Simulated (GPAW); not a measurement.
# F K-edge XANES of KCdF3 (Pm-3m), part 2 of 3

Aim: the near-edge shape at the F K edge of KCdF3 (Pm-3m), and what the core hole does to it.

GPAW 26.7.0; X-ray absorption from dipole matrix elements to empty bands, plane-wave PAW LDA.

So far. Step 2 (The field without a hole): The mesh shows a gap of 2.74 eV, so the hole is first treated in a charged cell, without the excited electron. Step 3 (Spectrum without a core hole, F atom 3): Main maxima below 24 eV (height): 2.7 eV (0.97), 3.5 eV (0.94), 6.9 eV (2.57), 9.7 eV (1.55) and 16.6 eV (1.24). A K edge sees empty p states on the absorber.

## Step 5: Spectrum with FCH, F atom 3

The holes are 6.2 Å apart. In GPAW the data set carries the hole's charge, so charge=0 means a charged cell and charge=-1 a neutral one. The excited electron is left out and a uniform background balances the charge. After the field has converged, empty bands are computed with the density fixed and the dipole matrix elements are summed.

xas.py

```python
import numpy as np
from ase import Atoms
from ase.parallel import parprint, paropen
from gpaw import GPAW, PW, FermiDirac, Mixer, MixerDif, setup_paths
from gpaw.test import gen
setup_paths.insert(0, '.')
gen('F', name='fch1s', xcname='LDA', corehole=(1, 0, 1), write_xml=True)
from gpaw.mpi import world
world.barrier()

atoms = Atoms('Cd2K2F6',
    cell=[[4.38208902, 0, 4.38208902],
     [0, 4.38208902, 4.38208902],
     [0, -4.38208902, 4.38208902]],
    scaled_positions=[[0.5, 0.25, 0.75],
     [0.5, 0.75, 0.25],
     [0, 0, 0],
     [0, 0.5, 0.5],
     [0.5, 0, 0.5],
     [0.5, 0.5, 0],
     [0.5, 0, 0],
     [0.5, 0.5, 0.5],
     [0, 0.5, 0],
     [0, 0, 0.5]],
    pbc=True)
atoms.calc = calc = GPAW(legacy_gpaw=True, mode=PW(500, force_complex_dtype=True), xc='LDA', setups={4: 'fch1s'},
    kpts={'size': (4, 4, 4), 'gamma': True}, occupations=FermiDirac(0.02),
    charge=0, mixer=Mixer(0.1, 5, 50), maxiter=150,
    convergence={'density': 0.0001, 'eigenstates': 1e-6}, txt='scf.txt')
energy = atoms.get_potential_energy() + calc.get_reference_energy()
ef = calc.get_fermi_level()
out = dict(energy=energy, fermi=ef, forces=atoms.get_forces().tolist())
parprint(f'all-electron energy {energy:.4f} eV, Fermi level {ef:.4f} eV')
ev = np.array([[calc.get_eigenvalues(k, s) for k in range(len(calc.get_ibz_k_points()))] for s in range(calc.get_number_of_spins())])
out['homo'], out['lumo'], out['counts'] = ev[ev < ef].max(), ev[ev > ef].min(), sorted(set((ev < ef).sum((0, 2)).tolist()))
out['filled'] = (ev[:, 0] < ef).sum(1).tolist()

from ase.units import Ha
from gpaw.xas import dipole_matrix_elements
nb = int(calc.get_number_of_electrons() / 2) + 103
top, nb = nb, nb + 8 + nb // 12
nscf = calc.fixed_density(kpts={'size': (5, 5, 5), 'gamma': True}, nbands=nb,
    convergence={'bands': top, 'eigenstates': 5e-3}, maxiter=60, txt='nscf.txt')
cell = atoms.cell.array
ops = [cell.T @ U.T @ np.linalg.inv(cell.T) for U in nscf.wfs.kd.symmetry.op_scc]
filled = [42]  # bands filled in the ground state, by spin
E = np.arange(-6, 34, 0.1)
fwhm = np.interp(E, [4, 25], [0.9, 3.5])
Y, X, zero, highest = 0, 0, 1e9, 1e9
for spin in range(nscf.get_number_of_spins()):
    wfs = nscf.wfs
    mine = wfs.bd.get_slice()  # this rank's bands
    A = dipole_matrix_elements(wfs.setups[4])
    eps = np.zeros((wfs.kd.nibzkpts, nb))
    d = np.zeros((3, A.shape[1], wfs.kd.nibzkpts, nb), complex)
    for kpt in wfs.kpt_u:
        if kpt.s == spin and 4 in kpt.P_ani:
            eps[kpt.k, mine] = kpt.eps_n * Ha
            d[:, :, kpt.k, mine] = (kpt.weight * wfs.nspins / 2) ** 0.5 * np.inner(A, kpt.P_ani[4])
    world.sum(eps)
    world.sum(d)
    T = np.einsum('amkn,bmkn->abkn', d, d.conj()).real
    T = sum(np.einsum('ai,ijkn,bj->abkn', R, T, R) for R in ops) / len(ops)
    empty = np.ones_like(eps, bool) & (np.arange(nb) >= filled[spin])
    zero, highest = min(zero, eps[empty].min()), min(highest, eps[:, top - 1].min())
    lines = [(eps, T, empty)] if spin == 0 else lines + [(eps, T, empty)]
for eps, T, empty in lines:
    f = np.einsum('aakn->akn', T).reshape(3, -1)
    x = eps.ravel() - zero
    w = np.interp(x, E, fwhm) / 2.35482
    g = np.exp(-0.5 * ((E[:, None] - x) / w) ** 2) / (w * (2 * np.pi) ** 0.5)
    Y = Y + (f * empty.ravel()) @ g.T
    X = X + (f * ~empty.ravel()) @ g.T
out.update(E=E.round(2).tolist(), xas=Y.tolist(), xes=X.tolist(), zero=zero, valid=highest - zero, nk=len(eps), nb=nb)
for i in range(0, len(E), 10):
    parprint(f'{E[i]:7.2f}', *(f'{v:10.3e}' for v in Y[:, i]))
import json
with paropen('out.json', 'w') as f:
    json.dump(out, f)
```

Launch:

```sh
> OMP_NUM_THREADS=1 mpirun -n 4 gpaw python xas.py
```

Numbers of over 12 decimals in the logs are rounded to 6 here.

The log of the run:

```text
Input parameters:
  convergence: {density: 0.0001,
                eigenstates: 1e-06}
  kpts: {gamma: True,
         size: (4, 4, 4)}
  maxiter: 150
  mixer: {backend: pulay,
          beta: 0.1,
          method: separate,
          nmaxold: 5,
          weight: 50}
  mode: {ecut: 500.0,
         force_complex_dtype: True,
         name: pw}
  occupations: {fixmagmom: False,
                name: fermi-dirac,
                width: 0.02}
  setups: {4: fch1s}

Initialize ...

[... PAW data sets ...]

Reference energy: -352243.705134  # eV

Spin-paired calculation

[... convergence settings ...]
Symmetries present (total): 8
  [... symmetry matrices ...]

64 k-points: 4 x 4 x 4 Monkhorst-Pack grid + [1/8,1/8,1/8]
18 k-points in the irreducible part of the Brillouin zone
       k-points in crystal coordinates                weights
   0:     0.00000000    0.00000000    0.00000000          1/64
   1:     0.25000000   -0.25000000   -0.25000000          2/64
   2:     0.25000000   -0.25000000    0.25000000          2/64
   3:     0.25000000    0.00000000    0.00000000          4/64
   4:     0.25000000    0.00000000    0.25000000          4/64
   5:     0.25000000    0.25000000   -0.25000000          2/64
   6:     0.25000000    0.25000000    0.00000000          4/64
   7:     0.25000000    0.25000000    0.25000000          2/64
   8:     0.50000000    0.00000000    0.00000000          2/64
   9:     0.50000000    0.00000000    0.25000000          8/64
          ...
  17:     0.50000000    0.50000000    0.50000000          1/64

Wave functions: Plane wave expansion
  Cutoff energy: 500.000 eV
  Number of coefficients (min, max): 4256, 4314
  Pulay-stress correction: 0.000000 eV/Ang^3 (de/decut=0.000000)
  Using FFTW library
  Wavefunction extrapolation:
    Improved wavefunction reuse through dual PAW basis

Occupation numbers: Fermi-Dirac:
  width: 0.0200  # eV

Eigensolver
   Davidson(niter=2)

Densities:
  Coarse grid: 32*32*32 grid
  Fine grid: 64*64*64 grid
  Total Charge: 1.000000

Density mixing:
  Method: separate
  Backend: pulay
  Linear mixing parameter: 0.1
  old densities: 5
  Width of damping distribution: 1.1
  Damping of long wavelength oscillations: 50

[... Hamiltonian set-up ...]
Number of atoms: 10
Number of atomic orbitals: 52
Number of bands in calculation: 52
Number of valence electrons: 84
Bands to converge: occupied

... initialized

Initializing position-dependent things.

Density initialized from atomic densities
Creating initial wave functions:
  52 bands from LCAO basis set

               Cd
              F
            Cd F

        K
          F F
              F

       F
        K

Atomic positions and initial magnetic moments

Positions:
   0 Cd     2.191045   -2.191045    6.573134    ( 0.0000,  0.0000,  0.0000)
   1 Cd     2.191045    2.191045    6.573134    ( 0.0000,  0.0000,  0.0000)
   2 K      0.000000    0.000000    0.000000    ( 0.0000,  0.0000,  0.0000)
   3 K      0.000000    0.000000    4.382089    ( 0.0000,  0.0000,  0.0000)
   4 F      2.191045   -2.191045    4.382089    ( 0.0000,  0.0000,  0.0000)
   5 F      2.191045    2.191045    4.382089    ( 0.0000,  0.0000,  0.0000)
   6 F      2.191045    0.000000    2.191045    ( 0.0000,  0.0000,  0.0000)
   7 F      2.191045    0.000000    6.573134    ( 0.0000,  0.0000,  0.0000)
   8 F      0.000000    2.191045    2.191045    ( 0.0000,  0.0000,  0.0000)
   9 F      0.000000   -2.191045    2.191045    ( 0.0000,  0.0000,  0.0000)

Unit cell:
           periodic     x           y           z      points  spacing
  1. axis:    yes    4.382089    0.000000    4.382089    32     0.1369
  2. axis:    yes    0.000000    4.382089    4.382089    32     0.1581
  3. axis:    yes    0.000000   -4.382089    4.382089    32     0.1581

  Lengths:   6.197210   6.197210   6.197210
  Angles:   90.000000  60.000000  60.000000

Effective grid spacing dv^(1/3) = 0.1725

iter:   1   -69.220163
iter:   2   -66.387506   -1.37  -1.21
iter:   3   -62.611652   -0.61  -1.29
iter:   4   -62.329717   -1.55  -1.48
iter:   5   -62.252551   -1.78  -1.65
iter:   6   -62.212714   -2.04  -2.10
iter:   7   -62.177119   -2.81  -2.31
iter:   8   -62.177261c  -4.28  -2.70
iter:   9   -62.177842c  -4.00  -2.72
iter:  10   -62.177868c  -5.52  -2.62
iter:  11   -62.178941c  -4.85  -2.59
iter:  12   -62.176637c  -4.25  -2.63
iter:  13   -62.175696c  -3.82  -2.81
iter:  14   -62.175864c  -4.05  -3.01
iter:  15   -62.174885c  -4.06  -3.08
iter:  16   -62.174869c  -5.45  -3.67
iter:  17   -62.174824c  -5.73  -3.70
iter:  18   -62.174818c  -6.69c -3.88
iter:  19   -62.174802c  -6.10c -4.00
iter:  20   -62.174801c  -7.14c -4.40c

Converged after 20 iterations.

Dipole moment: (-0.000000, -0.000000, -0.000000) |e|*Ang

Energy contributions relative to reference atoms: (reference = -352243.705134)

Kinetic:        +59.040452
Potential:      -70.981451
External:        +0.000000
XC:             -50.187950
Entropy (-ST):   -0.000000
Local:           -0.045852
SIC:             +0.000000
--------------------------
Free energy:    -62.174801
Extrapolated:   -62.174801

Showing only first 2 kpts
 Kpt  Band  Eigenvalues  Occupancy
  0    40      0.27954    2.00000
  0    41      0.84788    2.00000
  0    42      3.21324    0.00000
  0    43      7.85245    0.00000

  1    40     -0.39864    2.00000
  1    41      0.20354    2.00000
  1    42      5.95269    0.00000
[...]
Fermi level: 1.56697

Gap: 2.364 eV
Transition (v -> c):
  (s=0, k=7, n=41, [0.25, 0.25, 0.25]) -> (s=0, k=0, n=42, [0.00, 0.00, 0.00])
Direct/indirect transitions are different
Direct gap: 2.365 eV
Transition at: (s=0, k=0, n=41, [0.00, 0.00, 0.00])

Forces in eV/Ang:
  0 Cd    0.00000   -0.00000    2.83905
  1 Cd    0.00000   -0.00000   -2.83905
  2 K     0.00000   -0.00000    0.00000
  3 K     0.00000    0.00000    0.00000
  4 F     0.00000    0.00000    0.00000
  5 F     0.00000    0.00000    0.00000
  6 F     0.00000    0.00000   -0.00000
  7 F     0.00000    0.00000    0.00000
  8 F    -0.00000    0.00000    0.00000
  9 F    -0.00000    0.00000    0.00000
Scalar-relativistic atomic LDA calculation for F (Fluorine, Z=9)
Core hole in 1s state (1s occupation: 1.0)
300 radial gridpoints.
|------------------------------------------------|
|------------------------------------------------|
[... the atom generator's iteration count ...]

Energy contributions:
-------------------------
Kinetic:      +73.074518
XC:            -7.529720
Potential:   -138.883139
-------------------------
Total:        -73.338341

state      eigenvalue         ekin         rmax
-----------------------------------------------
1s^1.0 :   -27.508849    38.870947        0.112
2s^2.0 :    -1.877741     5.094802        0.712
2p^5.0 :    -1.212468     4.802793        0.605
-----------------------------------------------
(units: Bohr and Hartree)

Generating PAW setup
Kinetic energy of the core from tauc = 38.910803
Cutoffs:
rc(s)=1.200
rc(p)=1.200
rc(d)=1.200
rc(vbar)=1.080
rc(comp)=1.200
rc(nct)=1.200

Kinetic energy of the core states: 38.870947
Charge: 1.0
Core electrons: 1.0
Valence electrons: 7.0
Pseudo-core charge: 0.000102
Shape function alpha=6.944
Pseudo-electron charge 5.398325
state    eigenvalue         norm
--------------------------------
2s(2) :    -1.877741     1.039630
*s    :    -0.877741
2p(5) :    -1.212468     0.663793
*p    :    -0.212468
*d    :     0.000000
--------------------------------

Diagonalizing with gridspacing h=0.050

state   all-electron     PAW
-------------------------------
2s:      -1.877741    -1.879888
2p:      -1.212468    -1.215269
*d:                   -0.058611
*f:                   -0.013370
-------------------------------
all-electron energy -352305.8799 eV, Fermi level 1.5670 eV
[...]
31.00  2.687e-05  2.687e-05  4.129e-05
  32.00  2.702e-05  2.702e-05  3.152e-05
  33.00  2.749e-05  2.749e-05  2.632e-05
```

The job ended after 69 s (4 MPI ranks of Intel Xeon Platinum 8488C (Sapphire Rapids), shared host; peak memory 0.42 GiB).

The F K spectrum, F atom 3, full core hole (charged cell) (energy from the lowest empty level; intensity scaled to a mean of 1 over the first 20 eV):

| E (eV) | intensity |
| --- | --- |
| -2.0 | 0.00 |
| -1.5 | 0.00 |
| -1.0 | 0.00 |
| -0.5 | 0.00 |
| 0.0 | 0.01 |
| 0.5 | 0.05 |
| 1.0 | 0.16 |
| 1.5 | 0.31 |
| 2.0 | 0.57 |
| 2.5 | 0.86 |
| 3.0 | 1.13 |
| 3.5 | 1.06 |
| 4.0 | 0.84 |
| 4.5 | 1.31 |
| 5.0 | 2.06 |
| 5.5 | 2.31 |
| 6.0 | 2.12 |
| 6.5 | 1.98 |
| 7.0 | 1.86 |
| 7.5 | 1.61 |
| 8.0 | 1.25 |
| 8.5 | 0.98 |
| 9.0 | 0.96 |
| 9.5 | 1.05 |
| 10.0 | 1.05 |
| 10.5 | 0.96 |
| 11.0 | 0.76 |
| 11.5 | 0.56 |
| 12.0 | 0.41 |
| 12.5 | 0.33 |
| 13.0 | 0.30 |
| 13.5 | 0.35 |
| 14.0 | 0.49 |
| 14.5 | 0.74 |
| 15.0 | 1.02 |
| 15.5 | 1.28 |
| 16.0 | 1.46 |
| 16.5 | 1.52 |
| 17.0 | 1.45 |
| 17.5 | 1.26 |
| 18.0 | 1.03 |
| 18.5 | 0.82 |
| 19.0 | 0.68 |
| 19.5 | 0.62 |
| 20.0 | 0.63 |
| 20.5 | 0.71 |
| 21.0 | 0.83 |
| 21.5 | 0.96 |
| 22.0 | 1.09 |
| 22.5 | 1.21 |
| 23.0 | 1.32 |
| 23.5 | 1.41 |
| 24.0 | 1.49 |
| 24.5 | 1.56 |
| 25.0 | 1.60 |
| 25.5 | 1.62 |
| 26.0 | 1.62 |
| 26.5 | 1.62 |
| 27.0 | 1.62 |
| 27.5 | 1.61 |
| 28.0 | 1.61 |
| 28.5 | 1.58 |
| 29.0 | 1.53 |
| 29.5 | 1.45 |
| 30.0 | 1.35 |
| 30.5 | 1.24 |
| 31.0 | 1.15 |
| 31.5 | 1.08 |
| 32.0 | 1.03 |

Main maxima below 24 eV (height): 3.2 eV (1.17), 5.4 eV (2.31), 9.8 eV (1.06) and 16.5 eV (1.52). 

The hole costs E(hole) − E(ground) = 684.44 eV, and the lowest empty level of the hole cell on the spectrum's mesh lies at 3.21 eV, which puts the zero at 687.65 eV. One term is added: -9.89 eV, since the hole is spin-paired here and a spin-polarised one costs that much less in the free atom (computed apart). The photon energy is then 677.76 eV. The functional and the charged cell's background leave an error in such absolute values: in the free atom LDA prices this hole 4.7 eV below PBE (computed apart), and PBE is itself good to a few eV.

## Step 6: Excitation energy, F atom 3

With the excited electron kept in the cell the system stays neutral, and the energy difference is an excitation energy by itself. In a small cell that electron takes up a good share of the lowest empty band, or all of one, which shifts the value from the true onset.

Changed against the first core-hole run: core hole to XCH, with the smearing that suits a partly filled band.

scf.py

```python
import numpy as np
from ase import Atoms
from ase.parallel import parprint, paropen
from gpaw import GPAW, PW, FermiDirac, Mixer, MixerDif, setup_paths
from gpaw.test import gen
setup_paths.insert(0, '.')
gen('F', name='fch1s', xcname='LDA', corehole=(1, 0, 1), write_xml=True)
from gpaw.mpi import world
world.barrier()

atoms = Atoms('Cd2K2F6',
    cell=[[4.38208902, 0, 4.38208902],
     [0, 4.38208902, 4.38208902],
     [0, -4.38208902, 4.38208902]],
    scaled_positions=[[0.5, 0.25, 0.75],
     [0.5, 0.75, 0.25],
     [0, 0, 0],
     [0, 0.5, 0.5],
     [0.5, 0, 0.5],
     [0.5, 0.5, 0],
     [0.5, 0, 0],
     [0.5, 0.5, 0.5],
     [0, 0.5, 0],
     [0, 0, 0.5]],
    pbc=True)
atoms.calc = calc = GPAW(legacy_gpaw=True, mode=PW(500, force_complex_dtype=True), xc='LDA', setups={4: 'fch1s'},
    kpts={'size': (4, 4, 4), 'gamma': True}, occupations=FermiDirac(0.04),
    charge=-1, mixer=Mixer(0.1, 5, 50), maxiter=150,
    convergence={'density': 0.0001, 'eigenstates': 1e-6}, txt='scf.txt')
energy = atoms.get_potential_energy() + calc.get_reference_energy()
ef = calc.get_fermi_level()
out = dict(energy=energy, fermi=ef, forces=atoms.get_forces().tolist())
parprint(f'all-electron energy {energy:.4f} eV, Fermi level {ef:.4f} eV')
ev = np.array([[calc.get_eigenvalues(k, s) for k in range(len(calc.get_ibz_k_points()))] for s in range(calc.get_number_of_spins())])
out['homo'], out['lumo'], out['counts'] = ev[ev < ef].max(), ev[ev > ef].min(), sorted(set((ev < ef).sum((0, 2)).tolist()))
out['filled'] = (ev[:, 0] < ef).sum(1).tolist()
import json
with paropen('out.json', 'w') as f:
    json.dump(out, f)
```

Launch:

```sh
> OMP_NUM_THREADS=1 mpirun -n 4 gpaw python scf.py
```

The log of the run:

```text
Input parameters:
  charge: -1
  convergence: {density: 0.0001,
                eigenstates: 1e-06}
  kpts: {gamma: True,
         size: (4, 4, 4)}
  maxiter: 150
  mixer: {backend: pulay,
          beta: 0.1,
          method: separate,
          nmaxold: 5,
          weight: 50}
  mode: {ecut: 500.0,
         force_complex_dtype: True,
         name: pw}
  occupations: {fixmagmom: False,
[...]
2s(2) :    -1.877741     1.039630
*s    :    -0.877741
2p(5) :    -1.212468     0.663793
*p    :    -0.212468
*d    :     0.000000
--------------------------------

Diagonalizing with gridspacing h=0.050

state   all-electron     PAW
-------------------------------
2s:      -1.877741    -1.879888
2p:      -1.212468    -1.215269
*d:                   -0.058611
*f:                   -0.013370
-------------------------------
all-electron energy -352301.3787 eV, Fermi level 5.2036 eV
[key lines of the parts left out:]
Converged after 15 iterations.
Dipole moment: (-0.000000, 0.000000, -0.000000) |e|*Ang
Free energy:    -57.677365
Fermi level: 5.20357
```

Run time: 20 s. Hardware: 4 MPI ranks; peak memory 0.26 GiB.

The total-energy difference is 688.94 eV. With the free-atom term of -9.89 eV for this edge, the photon energy is 679.05 eV.

## Step 7: Spectrum with HCH, F atom 3

The holes are 6.2 Å apart. The data set carries half a charge, which charge=0 leaves uncompensated but for the background. Half a hole is Slater's transition state, a compromise that weakens the attraction. After the field has converged, empty bands are computed with the density fixed and the dipole matrix elements are summed.

Changed against the first core-hole run: core hole from full to half.

Edit xas.py of step 5 so:

```diff
@@ -6,3 +6,3 @@
 setup_paths.insert(0, '.')
-gen('F', name='fch1s', xcname='LDA', corehole=(1, 0, 1), write_xml=True)
+gen('F', name='hch1s', xcname='LDA', corehole=(1, 0, 0.5), write_xml=True)
 from gpaw.mpi import world
@@ -25,3 +25,3 @@
     pbc=True)
-atoms.calc = calc = GPAW(legacy_gpaw=True, mode=PW(500, force_complex_dtype=True), xc='LDA', setups={4: 'fch1s'},
+atoms.calc = calc = GPAW(legacy_gpaw=True, mode=PW(500, force_complex_dtype=True), xc='LDA', setups={4: 'hch1s'},
     kpts={'size': (4, 4, 4), 'gamma': True}, occupations=FermiDirac(0.02),
```

Launch:

```sh
> OMP_NUM_THREADS=1 mpirun -n 4 gpaw python xas.py
```

The log of the run:

```text
Input parameters:
  convergence: {density: 0.0001,
                eigenstates: 1e-06}
  kpts: {gamma: True,
         size: (4, 4, 4)}
  maxiter: 150
  mixer: {backend: pulay,
          beta: 0.1,
          method: separate,
          nmaxold: 5,
          weight: 50}
  mode: {ecut: 500.0,
         force_complex_dtype: True,
         name: pw}
  occupations: {fixmagmom: False,
                name: fermi-dirac,
[...]
*p    :     0.221090
*d    :     0.000000
--------------------------------

Diagonalizing with gridspacing h=0.050

state   all-electron     PAW
-------------------------------
2s:      -1.456448    -1.458345
2p:      -0.778910    -0.781392
*d:                    0.001853
*f:                    0.033773
-------------------------------
all-electron energy -352657.4393 eV, Fermi level 1.7272 eV
[...]
32.00  2.975e-05  2.975e-05  4.499e-05
  33.00  2.991e-05  2.991e-05  3.624e-05
[key lines of the parts left out:]
Converged after 14 iterations.
Dipole moment: (-0.000000, 0.000000, -0.000000) |e|*Ang
Free energy:    -50.847468
Fermi level: 1.72720
```

Wall time 63 s (4 MPI ranks); peak memory 0.42 GiB; 4.2 min of CPU time.

| E (eV) | first run | this run |
| --- | --- | --- |
| -2.0 | 0.00 | 0.00 |
| -1.0 | 0.00 | 0.00 |
| 0.0 | 0.01 | 0.01 |
| 1.0 | 0.16 | 0.15 |
| 2.0 | 0.57 | 0.53 |
| 3.0 | 1.13 | 0.98 |
| 4.0 | 0.84 | 0.86 |
| 5.0 | 2.06 | 1.72 |
| 6.0 | 2.12 | 2.14 |
| 7.0 | 1.86 | 2.19 |
| 8.0 | 1.25 | 1.31 |
| 9.0 | 0.96 | 1.22 |
| 10.0 | 1.05 | 1.27 |
| 11.0 | 0.76 | 0.85 |
| 12.0 | 0.41 | 0.45 |
| 13.0 | 0.30 | 0.30 |
| 14.0 | 0.49 | 0.46 |
| 15.0 | 1.02 | 0.91 |
| 16.0 | 1.46 | 1.31 |
| 17.0 | 1.45 | 1.31 |
| 18.0 | 1.03 | 0.96 |
| 19.0 | 0.68 | 0.65 |
| 20.0 | 0.63 | 0.59 |
| 21.0 | 0.83 | 0.72 |
| 22.0 | 1.09 | 0.90 |
| 23.0 | 1.32 | 1.05 |
| 24.0 | 1.49 | 1.17 |
| 25.0 | 1.60 | 1.30 |
| 26.0 | 1.62 | 1.39 |
| 27.0 | 1.62 | 1.46 |
| 28.0 | 1.61 | 1.52 |
| 29.0 | 1.53 | 1.51 |
| 30.0 | 1.35 | 1.38 |
| 31.0 | 1.15 | 1.18 |
| 32.0 | 1.03 | 1.03 |

The scaled spectrum changes by 14 % r.m.s. The highest intensity below 16 eV goes from 5.4 eV (2.31) to 6.6 eV (2.30).

[end of part 2 of 3]

[Banner, clock and machine lines of the logs are left out without a mark of their own.]

[Logs are printed without paths, hosts, clocks, repeated set-up lines and the standing remarks that a program may print on its own settings, such as how far it seeks lower states.]

[Hosts, paths, dates, database ids (printed as entryN), source tags and the programs' standing remarks are cut or masked in the printed files.]

[Lists of maxima count a maximum above −3 eV only where it reaches 4 % of the highest in the window and stands out from its surroundings by 2 % of it (1.5 % where it reaches 55 %); shoulders and weaker maxima are passed over, and of the rest the first, up to two pre-edge ones and the few strongest are named.]
